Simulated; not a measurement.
### The puckered GeS bilayer (AB) under a gate

The cell holds 8 atoms: 4 Ge and 4 S. Cell: a = 4.295 Å, b = 3.693 Å, c = 45.868 Å, α = 90.0°, β = 90.0°, γ = 90.0°. Regions: layer 1: puckered GeS, 4 atoms (2 Ge and 2 S); layer 2: puckered GeS, 4 atoms (2 Ge and 2 S). Vacuum lies along c.

| Item | Value |
| --- | --- |
| method | plane-wave DFT, PBE-D3(BJ), built-in PAW (and 1 further level or step) |
| program | unnamed code |
| settings of one run | cutoff 420 eV, 32×40×1 k-mesh, Fermi-Dirac occupations, smearing width 0.02585 eV, 2 layers, stack puckered GeS bilayer (AB), gates one, above, added electrons 0, PAW set soft 2, distance from the layer to a gate 5 Å |
| cost | 12 runs, 36 min in all on 4 threads of Intel Xeon Platinum 8559C (Emerald Rapids), shared host (the runs of this entry) |
| notes | The program’s warnings: dispersion switch in reach. Spin-orbit coupling is left out. |
| gap with uncharged gates | 1.44 eV |
| gate voltage at 10×10¹³ holes per cm² | -8.00 V |
| gate voltage at 10×10¹³ electrons per cm² | +7.25 V |
| total capacitance near 8×10¹³ holes per cm² | 2.19 µF/cm² |

Putting 10×10¹³ holes per cm² on the layer takes -8.00 V on the gate; how far the Fermi level moves against the bands is taken for single layers without spin and with an even electron count alone. Between the first holes and the first electrons the voltage runs over 2.85 V: the drop across the plates for that charge, plus the way of the Fermi level through the region of the 1.44 eV gap. The zero of the voltage lies where the smearing puts the uncharged Fermi level.

[Hosts, paths, dates, database ids (printed as entryN), source tags and the programs' standing remarks are cut or masked in the printed files.]

[Maps of the electrostatic potential energy from the program leave out the sawtooth potential of an applied field or a dipole correction, so their vacuum need not be flat; planar profiles and work functions include it.]
